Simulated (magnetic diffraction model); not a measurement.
# Which magnetic order? Tb₂Zn₈Ru

Space group P4/mmm (no. 123), a = 4.1730 Å, c = 11.1650 Å.

| site | atom | x | y | z |
| --- | --- | --- | --- | --- |
| 2g | Tb | 0 | 0 | 0.3010 |
| 1a | Ru | 0 | 0 | 0 |
| 2h | Zn | 1/2 | 1/2 | 0.3030 |
| 2e | Zn | 0 | 1/2 | 1/2 |
| 4i | Zn | 0 | 1/2 | 0.1172 |

The compound is invented for this exercise: a known structure type with other elements, its cell scaled to their sizes and not relaxed.

Only Tb is taken to order (form factors of Tb3+); orders and moment sizes are assumed, and not adapted to the symmetry. Radiation: neutrons of λ = 4.2 Å, 8° to 90°; isotropic B of 0.4 Å² (Tb), 0.49 Å² (Ru) and 0.51 Å² (Zn). Simulated constant-wavelength pattern: nuclear and magnetic terms add, the magnetic one as |2.695 fm × Σ f S⊥ exp(2πi Q·r) exp(−B s²)|², summed over all Q at one angle with the factor 1/(sin²θ cos θ). For collinear order S is the moment m, which repeats by lattice and centring translations R with the sign exp(−2πi k·R). Free-ion form factors, Sears's scattering lengths of 1992, no absorption; a label names one of the reflections at its angle. The strongest nuclear line in the range is 100, and lines under 0.2 are left out.

Above the ordering temperature:

```csv
2θ (°),index,I
21.68,(0 0 1),50.0
60.43,(1 0 0),100.0
64.99,(1 0 1),60.8
68.70,(0 0 3),5.5
77.85,(1 0 2),21.8
```

Below it (cell unchanged):

```csv
2θ (°),I
21.68,5202.8
44.19,506.8
60.43,100.0
64.99,1470.7
68.70,213.2
77.85,525.0
```

**Question.** Find the propagation vector, then choose among these models:
A. collinear moments along [010], 8.3 μB on Tb; signs + at (0, 0, 0.3010), − at (0, 0, 0.6990)
B. collinear moments along [110], 8.3 μB on Tb; signs + at (0, 0, 0.3010), + at (0, 0, 0.6990)
C. collinear moments along [110], 8.3 μB on Tb; signs + at (0, 0, 0.3010), − at (0, 0, 0.6990)
D. collinear moments along [010], 8.3 μB on Tb; signs + at (0, 0, 0.3010), + at (0, 0, 0.6990)

No line moves, and magnetic intensity falls on nuclear lines such as the one at 21.68°; new lines at (0 0 2) have whole indices that obey the lattice centring, at places with no nuclear intensity to speak of, so the magnetic cell equals the chemical primitive cell: k = 0.

Magnetic intensity, observed (below minus above) and for each model:

| 2θ (°) | index | observed | A | B | C | D |
| --- | --- | --- | --- | --- | --- | --- |
| 21.68 | (0 0 1) | 5152.8 | 5152.8 | 567.5 | 5152.8 | 567.5 |
| 44.19 | (0 0 2) | 506.8 | 506.8 | 910.9 | 506.8 | 910.9 |
| 60.43 | (1 0 0) | <0.2 | <0.2 | 792.5 | <0.2 | 792.5 |
| 64.99 | (1 0 1) | 1409.8 | 1409.8 | 155.3 | 1409.8 | 155.3 |
| 68.70 | (0 0 3) | 207.7 | 207.7 | 426.2 | 207.7 | 426.2 |
| 77.85 | (1 0 2) | 503.2 | 503.2 | 904.3 | 503.2 | 904.3 |

Models A and C match alike on every line, so these data can't choose among them (such ties are often domains of one structure).

The structure used: k = (0 0 0), collinear moments along [110], 8.3 μB on Tb; signs + at (0, 0, 0.3010), − at (0, 0, 0.6990).

[Logs are printed without paths, hosts, clocks, repeated set-up lines and the standing remarks that a program may print on its own settings, such as how far it seeks lower states.]
